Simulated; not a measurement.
# Selenium (P3_121, 3 atoms a cell): converging the G0W0 gap

How do accuracy and time trade against each other in G0W0 on Selenium (P3_121, 3 atoms a cell)?

Calculated with an electronic-structure code; G0W0 on PBE, plane waves, PAW; PAW set soft_1.

## Step 1: The starting structure

Symmetry: P3_121, No. 152, trigonal system. The conventional cell has a = 4.366 Å, b = 4.366 Å, c = 4.954 Å, α = 90.00°, β = 90.00°, γ = 120.00°. Nearest to Se lie 2 Se at 2.37 Å.

The cell and positions come from the Crystallography Open Database and are kept as given unless a step says otherwise.

## Step 2: 86 empty bands, screening to 60 eV

G0W0 replaces the xc potential by the self-energy, built once from these orbitals. Only a window of levels is corrected, while the sums run over the empty bands that the input names. This step takes PAW set soft_1 files.

input.yaml

```yaml
crystal:
  lattice:
    - [4.3662, 0.0, 0.0]
    - [-2.1831, 3.781240118, 0.0]
    - [0.0, 0.0, 4.9536]
  atoms:
    - { symbol: Se, position: [0.2254, 0.0, 0.3333333333] }
    - { symbol: Se, position: [0.0, 0.2254, 0.6666666667] }
    - { symbol: Se, position: [0.7746, 0.7746, 0.0] }
kpoints:
  mp_grid: { grid: [6, 6, 4] }
hamiltonian:
  xc: pbe
  pseudopotentials: { kind: paw, paw: { folder: soft_1 } }
scf:
  occupations: { method: fixed }
gw:
  n_empty_bands: 86
  ecut_chi: 60
  qp_bands: [v2, c2]
  qp_kpoints: band_edges
  screening: { model: contour_deformation }
```

Launch:

```bash
$ dft run input.yaml --threads 3 --pin off --max-ram 92160MiB --backend cuda --events-out ev --progress --plain --runs-dir out --devices 1 --max-vram 13GiB
```

Numbers of over 12 decimals in the logs are rounded to 6 here.

The log of the run:

```text
GPUs: using 1 of 1 available (devices: 1).
Engine: dft, x86_64-unknown-linux-gnu
Pseudopotentials: kind: paw
Pseudopotential: Se, paw, valence charge 16, recommended cutoff 420 eV (normal), soft_1/Se.paw
Functional definition: PBE
  parameter kappa = 0.804
  parameter beta = 0.066725
  exchange = pbe_x(kappa = kappa, mu = beta*pi^2/3)
  correlation = pbe_c(beta = beta)
device memory: the entry about to start is reckoned to put 0.9 GiB on a device that reports 43.0 GiB free (of which the cap on the GPU budget leaves the run 13.0 GiB)
GPU FFT provider: cuFFT
GPU libraries: cuBLAS 13.8.2, cuFFT 12.4.0, cuSOLVER 12.3.4
Crystal: 3 atoms, lattice volume = 81.782 Å³
Basis set: ecut = 420 eV, 1583 PW (Γ)
Bands: 29, of which v1, the nominal top of the filled ones, is band 24 counted from 1 (23 counted from 0)
Symmetry: 6 space group operations
Space group: P3121 (ITA 152), of the structure as read, at distance tolerance 4.3e-5 Å
k-points: 24 of 144 (time reversal used)
Non-local potential: Se, projectors of the file, l = 0: 2, l = 1: 2, l = 2: 3, l = 3: 1
PAW form: soft (Blöchl's): semilocal exchange-correlation on the pseudo side does not see the compensation charge
PAW one-centre angular grid: Se, 590 points (default); XC on 64 Gauss nodes
Initial density: superposition of atomic densities (chi_scale 0.1, normalization cell)
Initial wavefunctions: pseudopotential atomic-orbital guess
GPU buffer pool allocated for 32400 grid points (all kernels)
GPU transforms: local potential and band sums: pruned to the plane-wave sphere, on 30×30×36
Functional: x = pbe(κ = 0.804, μ = 0.219515), c = pbe(β = 0.066725)
SCF iter   1: F=—  HF=-16407.299670 eV  |F-HF|=—  |Δ(HF+E_count)|=         —  Δρ=2.78e-2  dr2=3.89e-1  ethr=3.10e-3  ⟨swp⟩=4.7  Hψ=2552  notcnv=0  defer=56
preconditioner: auto → Resta (q_TF=auto, 2.496 Å⁻¹)  ε∞=3.8  [insulator: Δε(μ)=1.127 eV  Ē_g=10.457 eV  n_scr=20 (ndim 8)  ℏωp=17.4 eV  f_vac=0.063  ε∞_Penn≈3.8]
SCF iter   2: F=—  HF=-16407.242376 eV  |F-HF|=—  |Δ(HF+E_count)|=   5.73e-2  Δρ=1.54e-2  dr2=1.23e-1  ethr=8.11e-4  ⟨swp⟩=2.0  Hψ=939  notcnv=0  defer=67
SCF iter   3: F=—  HF=-16407.226581 eV  |F-HF|=—  |Δ(HF+E_count)|=   1.58e-2  Δρ=1.57e-3  dr2=1.72e-3  ethr=2.56e-4  ⟨swp⟩=2.4  Hψ=878  notcnv=0  defer=69
SCF iter   4: F=—  HF=-16407.227419 eV  |F-HF|=—  |Δ(HF+E_count)|=   8.38e-4  Δρ=6.17e-4  dr2=2.29e-4  ethr=3.58e-6  ⟨swp⟩=2.0  Hψ=1297  notcnv=0  defer=71
SCF iter   5: F=—  HF=-16407.227546 eV  |F-HF|=—  |Δ(HF+E_count)|=   1.27e-4  Δρ=2.01e-4  dr2=3.77e-5  ethr=4.77e-7  ⟨swp⟩=2.0  Hψ=1297  notcnv=0  defer=71
SCF iter   6: F=—  HF=-16407.227618 eV  |F-HF|=—  |Δ(HF+E_count)|=   7.28e-5  Δρ=5.28e-5  dr2=2.41e-6  ethr=7.86e-8  ⟨swp⟩=2.0  Hψ=888  notcnv=0  defer=46
SCF iter   7: F=-16407.227624 eV  HF=-16407.227624 eV  |F-HF|=1.06e-7  |Δ(HF+E_count)|=   5.52e-6  Δρ=1.06e-5  dr2=6.76e-8  ethr=2.08e-10  ⟨swp⟩=7.1  Hψ=3165  notcnv=0
SCF 1 converged in 7 iterations: F = -16407.227624 eV  dr2 = 6.76e-8
  greatest PAW one-centre occupation: 1.000 electrons in one spin orbital (limit 2), on the Se atom at site 1 (counted from 0), in its partial waves of l = 2
device memory: the entry about to start is reckoned to put 1.0 GiB (of the 1.1 GiB reckoned in all, the device holds 0.1 GiB already) on a device that reports 44.8 GiB free (of which the cap on the GPU budget leaves the run 12.9 GiB)
NSCF: frozen V_eff on 24 k-points, pencils in batches of 32, up to order 116
the band table was solved once the SCF had ended and its energy, with any forces and stress, was formed, with the checks that follow a solve (3290 applications of the Hamiltonian). They found nothing against the state; the energy, forces and stress were not computed again (output.eigenvalues in the input reference)
device memory: the entry about to start is reckoned to put 3.0 GiB on a device that reports 45.4 GiB free (of which the cap on the GPU budget leaves the run 13.0 GiB)
NSCF: frozen V_eff on 24 k-points
G₀W₀ screening: q 1/24
[... further progress lines ...]
SCF converged after 7 iterations
Free energy (F): -16407.227624 eV
Harris-Foulkes:  -16407.227624 eV  (|F-HF|=1.06e-7)
Internal energy: -16407.227624 eV  (E = F + TS)
E sigma→0 (E₀):  -16407.227624 eV
Fermi energy:    6.527454 eV
--- Per-component energies (eV) ---
  E_band       = -1244.097099
  E_kinetic    = 329.277930
  E_local      = -8421.310229  (includes V_loc(G=0)·N_el)
  E_nonlocal   = -1060.724501
  E_hartree    = 4372.041885
  E_xc         = -253.943232
  E_vxc        = -269.212467  (∫ρ·V_xc dr)
  E_paw        = -6390.993711  (= ΣΔE_a)
  E_vpaw       = -566.212201  (= ΣTr[D̂ρ^β])
  E_aug_tail   = -0.001113  (compensation charges beyond the density's cutoff)
  E_ewald      = -4981.574654
  E_smearing   = -0.000000  (= −TS)
  E_closure    = 0.000000  (closes the sum)
  Σ components = -16407.227624   (vs F -16407.227624, Δ=0.00e0)
--- Band table (eV; the first three rows and the last of 24) ---
  k-point 0: bands = [... 20 lower, 2.7575, 4.4707, 4.4707, 6.1043, 8.4024, 8.4024, 8.6787, 12.6864, ... 1 higher]
  k-point 1: bands = [... 20 lower, 3.0174, 4.5681, 4.9450, 5.6795, 7.9720, 8.0427, 8.2135, 13.2633, ... 1 higher]
  k-point 2: bands = [... 20 lower, 3.1291, 4.9683, 4.9683, 5.3905, 7.7285, 7.7285, 7.7960, 12.7991, ... 1 higher]
  k-point 23: bands = [... 20 lower, 1.5638, 5.5293, 6.2984, 6.2984, 7.5497, 9.2295, 9.2295, 13.1808, ... 1 higher]
--- G₀W₀: contour deformation, 7 samples at zero and on the imaginary axis and 1 off it, 144 q-points, 86 empty bands' worth ---
  eigenvalues of the whole cell's RPA ε∞ on this k-mesh (on a slab, of 1 + 4πα/V) = 9.1822, 9.1822, 14.0369; static W/v taken at q = 0 is 0.090192
  bands read: the sum over 110 bands ends inside a degenerate multiplet in 3 slots, whose members it reads at an even weight; the widest, k=0: bands 110 to 111 (counted from 1) at 1/2 each
  gw.qp_kpoints: band_edges: 12 of 24 stored k-points solved, in 1 pass; an edge of the gap read off the rows below is read off those points alone
    valence top: of the k-points left out ik 18 came nearest to being solved in a further pass, in band 24 (counted from 1, as in the quasiparticle table): it holds the edge there only if its correction is more favourable than any solved in that band by at least 0.526 eV; those differ by 0.155 eV
    conduction bottom: of the k-points left out ik 4 came nearest to being solved in a further pass, in band 25 (counted from 1, as in the quasiparticle table): it holds the edge there only if its correction is more favourable than any solved in that band by at least 0.394 eV; those differ by 0.168 eV
    ik  band        ε_KS         Σx   Σc(E_QP)       V_xc       Z   E_QP_lin       E_QP  E_QP is
     0    23      4.4707   -17.1437     2.9669   -13.9114  0.6844     4.2014     4.2053  root
     0    24      6.1043   -17.6169     2.4043   -15.0073  0.7258     5.8979     5.8990  root
     0    25      8.4024   -10.7755    -3.7093   -15.0568  0.7304     8.9852     8.9745  root
     0    26      8.4024   -10.7755    -3.7093   -15.0568  0.7304     8.9852     8.9745  root
     1    23      4.9450   -17.3243     2.7739   -14.2959  0.7042     4.6878     4.6905  root
     1    24      5.6795   -17.3244     2.4741   -14.6267  0.7186     5.4544     5.4559  root
     1    25      7.9720    -9.9361    -3.4657   -13.8659  0.7484     8.4412     8.4360  root
     1    26      8.0427   -10.6982    -3.4748   -14.6945  0.7359     8.5718     8.5641  root
     2    23      4.9683   -16.8296     2.6522   -13.9286  0.6990     4.7170     4.7196  root
     2    24      5.3905   -17.5456     2.6205   -14.6975  0.7158     5.1612     5.1628  root
     2    25      7.7285    -9.6169    -3.3351   -13.3561  0.7539     8.1362     8.1327  root
     2    26      7.7285    -9.6169    -3.3351   -13.3561  0.7539     8.1362     8.1327  root
     3    23      4.8564   -17.5028     2.5426   -14.7496  0.7083     4.6440     4.6458  root
     3    24      5.9037   -17.4471     2.3845   -14.8532  0.7231     5.6931     5.6943  root
     3    25      8.3164   -10.3536    -3.5694   -14.4373  0.7387     8.8382     8.8307  root
     3    26      8.4130   -10.6555    -3.6101   -14.8075  0.7340     8.9640     8.9548  root
     5    23      5.1219   -16.9064     2.3729   -14.3316  0.7092     4.9182     4.9200  root
     5    24      5.3524   -17.2617     2.4890   -14.5544  0.7146     5.1326     5.1341  root
     5    25      7.9625   -10.4124    -3.2975   -14.1588  0.7453     8.4163     8.4113  root
     5    26      8.1226   -10.4629    -3.4286   -14.3732  0.7392     8.6107     8.6043  root
     7    23      4.7803   -17.2781     2.3962   -14.6833  0.7105     4.5802     4.5817  root
     7    24      5.6021   -17.3934     2.4038   -14.7808  0.7186     5.3919     5.3932  root
     7    25      8.4416   -10.3853    -3.5214   -14.4040  0.7382     8.9462     8.9388  root
     7    26      8.6900   -10.3803    -3.6112   -14.4972  0.7331     9.2040     9.1957  root
[...]
19    23      5.3862   -17.0351     2.2288   -14.6097  0.7203     5.1886     5.1896  root
    19    24      6.2805   -17.1835     1.6256   -15.4743  0.7385     6.1968     6.1970  root
    19    25      8.0144   -11.7740    -3.1727   -15.4810  0.7381     8.5564     8.5486  root
    19    26      9.1100   -10.7392    -3.7080   -14.9656  0.7206     9.6395     9.6284  root
    23    23      6.2984   -17.4559     1.7797   -15.5637  0.7374     6.1856     6.1859  root
    23    24      6.2984   -17.4559     1.7797   -15.5637  0.7374     6.1856     6.1859  root
    23    25      7.5497   -11.3279    -3.1858   -15.0623  0.7472     8.1049     8.0982  root
    23    26      9.2295   -10.7515    -3.8381   -15.1531  0.7156     9.8071     9.7929  root
```

Elapsed: 22 s, on 1 × NVIDIA H100 80GB HBM3 (shared by 6 runs) with 3 threads of AMD EPYC 7R13 (Zen 3), shared host; peak memory 1.1 GiB; 30 s of CPU time.

In the SCF lines HF is the Harris–Foulkes energy and dr2 the Hartree energy of the density residual, in eV; the loop may stop once dr2 is under the threshold and the program's other checks hold. Hψ counts applications of the Hamiltonian.

Numbers from this step:

| Property | Result |
| --- | --- |
| bands summed | 110 |
| RPA ε∞ on this mesh (eigenvalues) | 9.182, 9.182, 14.04 |
| plane waves in the screening matrix | 85 |
| q-points in the mesh | 144 |
| G0W0 gap on the mesh | 1.644 eV |
| k of the valence top | 0, -0.5, -0.5 |
| k of the conduction bottom | 0.3333, 0.3333, -0.5 |
| starting gap on the mesh | 1.022 eV |
| Z at the valence top | 0.7426 |
| Z at the conduction bottom | 0.7472 |
| least direct G0W0 gap on the computed points | 1.912 eV |

The gap on the mesh goes from 1.02 eV to 1.64 eV, a correction of +0.62 eV. Between the two edge states, bare exchange in place of the xc potential would open the gap by 5.37 eV, and correlation takes back 4.75 eV.

## Step 3: 244 empty bands, screening to 120 eV

Bands and screening cutoff are moved together, since each hides the error of the other.

input.yaml: that of step 2 with these lines changed.

```diff
@@ -17,4 +17,4 @@
 gw:
-  n_empty_bands: 86
-  ecut_chi: 60
+  n_empty_bands: 244
+  ecut_chi: 120
   qp_bands: [v2, c2]
```

The log of the run:

```text
GPUs: using 1 of 1 available (devices: 1).
[...]
GPU FFT provider: cuFFT
GPU libraries: cuBLAS 13.8.2, cuFFT 12.4.0, cuSOLVER 12.3.4
Crystal: 3 atoms, lattice volume = 81.782 Å³
Basis set: ecut = 420 eV, 1583 PW (Γ)
Bands: 29, of which v1, the nominal top of the filled ones, is band 24 counted from 1 (23 counted from 0)
Symmetry: 6 space group operations
[...]
k-points: 24 of 144 (time reversal used)
[...]
GPU buffer pool allocated for 32400 grid points (all kernels)
[...]
SCF iter   1: F=—  HF=-16407.299670 eV  |F-HF|=—  |Δ(HF+E_count)|=         —  Δρ=2.78e-2  dr2=3.89e-1  ethr=3.10e-3  ⟨swp⟩=4.7  Hψ=2552  notcnv=0  defer=56
[...]
SCF iter   7: F=-16407.227624 eV  HF=-16407.227624 eV  |F-HF|=1.06e-7  |Δ(HF+E_count)|=   5.52e-6  Δρ=1.06e-5  dr2=6.76e-8  ethr=2.08e-10  ⟨swp⟩=7.1  Hψ=3165  notcnv=0
SCF 1 converged in 7 iterations: F = -16407.227624 eV  dr2 = 6.76e-8
[...]
NSCF: frozen V_eff on 24 k-points, pencils in batches of 32, up to order 116
[...]
NSCF: frozen V_eff on 24 k-points
G₀W₀ screening: q 1/24
[... further progress lines ...]
SCF converged after 7 iterations
Free energy (F): -16407.227624 eV
[...]
Internal energy: -16407.227624 eV  (E = F + TS)
E sigma→0 (E₀):  -16407.227624 eV
Fermi energy:    6.527454 eV
[...]
--- Band table (eV; the first three rows and the last of 24) ---
  k-point 0: bands = [... 20 lower, 2.7575, 4.4707, 4.4707, 6.1043, 8.4024, 8.4024, 8.6787, 12.6864, ... 1 higher]
  k-point 1: bands = [... 20 lower, 3.0174, 4.5681, 4.9450, 5.6795, 7.9720, 8.0427, 8.2135, 13.2633, ... 1 higher]
  k-point 2: bands = [... 20 lower, 3.1291, 4.9683, 4.9683, 5.3905, 7.7285, 7.7285, 7.7960, 12.7991, ... 1 higher]
  k-point 23: bands = [... 20 lower, 1.5638, 5.5293, 6.2984, 6.2984, 7.5497, 9.2295, 9.2295, 13.1808, ... 1 higher]
[...]
0    23      4.4707   -17.1437     2.6939   -13.9114  0.6812     3.9144     3.9323  root
     0    24      6.1043   -17.6169     2.0533   -15.0073  0.7216     5.5389     5.5480  root
     0    25      8.4024   -10.7755    -4.0287   -15.0568  0.7263     8.6569     8.6551  root
     0    26      8.4024   -10.7755    -4.0287   -15.0568  0.7263     8.6569     8.6551  root
     1    23      4.9450   -17.3243     2.4720   -14.2959  0.7007     4.3748     4.3885  root
     1    24      5.6795   -17.3244     2.1469   -14.6267  0.7148     5.1181     5.1287  root
     1    25      7.9720    -9.9361    -3.7511   -13.8659  0.7451     8.1513     8.1507  root
     1    26      8.0427   -10.6982    -3.7865   -14.6945  0.7318     8.2536     8.2525  root
[...]
23    23      6.2984   -17.4559     1.3972   -15.5637  0.7331     5.7975     5.8034  root
    23    24      6.2984   -17.4559     1.3972   -15.5637  0.7331     5.7975     5.8034  root
    23    25      7.5497   -11.3279    -3.5105   -15.0623  0.7431     7.7745     7.7735  root
    23    26      9.2295   -10.7515    -4.1544   -15.1531  0.7114     9.4791     9.4766  root
```

The job ended after 19 s (1 × NVIDIA H100 80GB HBM3 (shared by 6 runs) with 3 threads; peak memory 1.5 GiB).

Numbers from this step:

| Item | Value |
| --- | --- |
| bands summed | 268 |
| RPA ε∞ on this mesh (eigenvalues) | 9.138, 9.138, 13.71 |
| plane waves in the screening matrix | 237 |
| q-points in the mesh | 144 |
| G0W0 gap on the mesh | 1.711 eV |
| k of the valence top | 0, -0.5, -0.5 |
| k of the conduction bottom | 0.3333, 0.3333, -0.5 |
| starting gap on the mesh | 1.022 eV |
| Z at the valence top | 0.7382 |
| Z at the conduction bottom | 0.7431 |
| least direct G0W0 gap on the computed points | 1.970 eV |

Against the run with 6×6×4 mesh, 86 empty bands, screening to 60 eV, PAW set soft_1 files, the gap moves by +0.07 eV.

## Step 4: 525 empty bands, screening to 200 eV

input.yaml: that of step 3 with these lines changed.

```diff
@@ -17,4 +17,4 @@
 gw:
-  n_empty_bands: 244
-  ecut_chi: 120
+  n_empty_bands: 525
+  ecut_chi: 200.0
   qp_bands: [v2, c2]
```

The log of the run:

```text
GPUs: using 1 of 1 available (devices: 1).
[...]
GPU FFT provider: cuFFT
GPU libraries: cuBLAS 13.8.2, cuFFT 12.4.0, cuSOLVER 12.3.4
Crystal: 3 atoms, lattice volume = 81.782 Å³
Basis set: ecut = 420 eV, 1583 PW (Γ)
Bands: 29, of which v1, the nominal top of the filled ones, is band 24 counted from 1 (23 counted from 0)
Symmetry: 6 space group operations
[...]
k-points: 24 of 144 (time reversal used)
[...]
1    26      8.0427   -10.6982    -3.9357   -14.6945  0.7315     8.1034     8.1032  root
[...]
23    23      6.2984   -17.4559     1.2317   -15.5637  0.7327     5.6267     5.6379  root
    23    24      6.2984   -17.4559     1.2317   -15.5637  0.7327     5.6267     5.6379  root
    23    25      7.5497   -11.3279    -3.6751   -15.0623  0.7429     7.6090     7.6089  root
    23    26      9.2295   -10.7515    -4.3052   -15.1531  0.7112     9.3261     9.3258  root
[key lines of the parts left out:]
SCF converged after 7 iterations
Free energy (F): -16407.227624 eV
Fermi energy:    6.527454 eV
```

It took 64 s on 1 × NVIDIA H100 80GB HBM3 (shared by 6 runs) with 3 threads; peak memory 2.5 GiB; 1.8 min of CPU time.

Numbers from this step:

| Item | Value |
| --- | --- |
| bands summed | 549 |
| RPA ε∞ on this mesh (eigenvalues) | 9.138, 9.138, 13.71 |
| plane waves in the screening matrix | 539 |
| G0W0 gap on the mesh | 1.717 eV |
| k of the valence top | 0, -0.5, -0.5 |
| k of the conduction bottom | 0.3333, 0.3333, -0.5 |
| starting gap on the mesh | 1.022 eV |
| least direct G0W0 gap on the computed points | 1.971 eV |

Against the run with 6×6×4 mesh, 244 empty bands, screening to 120 eV, PAW set soft_1 files, the gap moves by +0.006 eV.

## Step 5: Changing the k mesh: 6×6×2 mesh, 244 empty bands, screening to 120 eV, PAW set soft_1 files

A second mesh at equal bands and cutoff isolates the sampling error. Bands and cutoff differ from the step before, so it is read against an earlier run that matches them.

input.yaml: that of step 4 with these lines changed.

```diff
@@ -10,3 +10,3 @@
 kpoints:
-  mp_grid: { grid: [6, 6, 4] }
+  mp_grid: { grid: [6, 6, 2] }
 hamiltonian:
@@ -17,4 +17,4 @@
 gw:
-  n_empty_bands: 525
-  ecut_chi: 200.0
+  n_empty_bands: 244
+  ecut_chi: 120
   qp_bands: [v2, c2]
```

The log of the run:

```text
GPUs: using 1 of 1 available (devices: 1).
[...]
GPU FFT provider: cuFFT
GPU libraries: cuBLAS 13.8.2, cuFFT 12.4.0, cuSOLVER 12.3.4
Crystal: 3 atoms, lattice volume = 81.782 Å³
Basis set: ecut = 420 eV, 1583 PW (Γ)
Bands: 29, of which v1, the nominal top of the filled ones, is band 24 counted from 1 (23 counted from 0)
Symmetry: 6 space group operations
[...]
k-points: 14 of 72 (time reversal used)
[...]
1    26      7.7320    -9.6256    -3.6199   -13.3606  0.7519     7.8472     7.8470  root
[...]
13    23      6.3020   -17.4472     1.4075   -15.5644  0.7328     5.8217     5.8266  root
    13    24      6.3020   -17.4472     1.4075   -15.5644  0.7328     5.8217     5.8266  root
    13    25      7.5392   -11.2565    -3.5882   -15.0552  0.7399     7.7505     7.7497  root
    13    26      9.2317   -10.6844    -4.2429   -15.1553  0.7072     9.4619     9.4596  root
[key lines of the parts left out:]
SCF converged after 7 iterations
Free energy (F): -16407.157105 eV
Fermi energy:    6.531026 eV
```

The job ended after 12 s (1 × NVIDIA H100 80GB HBM3 (shared by 6 runs) with 3 threads; peak memory 1.3 GiB).

Numbers from this step:

```
bands summed                                 : 268
RPA ε∞ on this mesh (eigenvalues)            : 10.35, 10.35, 16.33
plane waves in the screening matrix          : 237
G0W0 gap on the mesh                         : 1.667 eV
k of the valence top                         : 0, -0.5, -0.5
k of the conduction bottom                   : 0.3333, 0.3333, -0.5
starting gap on the mesh                     : 1.008 eV
least direct G0W0 gap on the computed points : 1.923 eV
```

Against the run with 6×6×4 mesh, 244 empty bands, screening to 120 eV, PAW set soft_1 files, the gap moves by −0.04 eV.

(Part 1 of 2 ends here.)

[Paths, hosts, dates, memory and timing lines, banners, echoed tables and standing remarks are left out of the program output.]

[Logs are printed without paths, hosts, clocks, repeated set-up lines and the standing remarks that a program may print on its own settings, such as how far it seeks lower states.]

[Runs of the session that timed out or met a known fault of the program may be left out.]

[Cells called generated may have been cut or substituted from an entry of the Crystallography Open Database or the Materials Project.]

[Hosts, paths, dates, database ids (printed as entryN), source tags and the programs' standing remarks are cut or masked in the printed files.]
